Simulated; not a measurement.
Entries from a set of simulations; values are calculated unless marked as measured.

```
1T-BiSeBr monolayer in a perpendicular field
1.0
     4.06295    0.00000    0.00000
    -2.03147    3.51862    0.00000
     0.00000    0.00000   21.43572
Br Bi Se
1 1 1
Direct
  0.66667 0.33333 0.41986
  0.00000 0.00000 0.50773
  0.33333 0.66667 0.58014
# method: plane-wave DFT, LDA, built-in PAW (and 8 further levels or steps)
# program: unnamed code
# settings of one run: cutoff 420 eV, 12×12×1 k-mesh, smearing width 0.02585 eV, 1 layers, stack 1T-BiSeBr monolayer
# cost: 18 runs, 1.9 min in all on 4 threads of Intel Xeon 6975P-C (Granite Rapids), shared host (the runs of this entry)
# notes: The program’s warnings: xc potential rough in thin density. Across the functionals the thickness runs from 5.19 to 5.27 Å; those runs use a coarser k-mesh, so they are to be compared with each other. Semilocal functionals give gaps that are too small, and excitons are not included. Spin-orbit coupling is left out, which matters for the bands of elements this heavy.
# gap without field: 1.49 eV
# ionisation energy, upper face: 6.30 eV
# electron affinity, upper face: 4.81 eV
# step between the vacuum levels: -0.276 eV
# equivalent conductor thickness, atoms held: 5.27 Å
# equivalent conductor thickness, atoms relaxed: 5.41 Å
# equivalent conductor thickness, LDA: 5.27 Å
# equivalent conductor thickness, PBE: 5.26 Å
# equivalent conductor thickness, r2SCAN: 5.19 Å
# equivalent conductor thickness, HSE06: 5.20 Å
```

[Logs are printed without paths, hosts, clocks, repeated set-up lines and the standing remarks that a program may print on its own settings, such as how far it seeks lower states.]

[Hosts, paths, dates, database ids (printed as entryN), source tags and the programs' standing remarks are cut or masked in the printed files.]

[Maps of the electrostatic potential energy from the program leave out the sawtooth potential of an applied field or a dipole correction, so their vacuum need not be flat; planar profiles and work functions include it.]
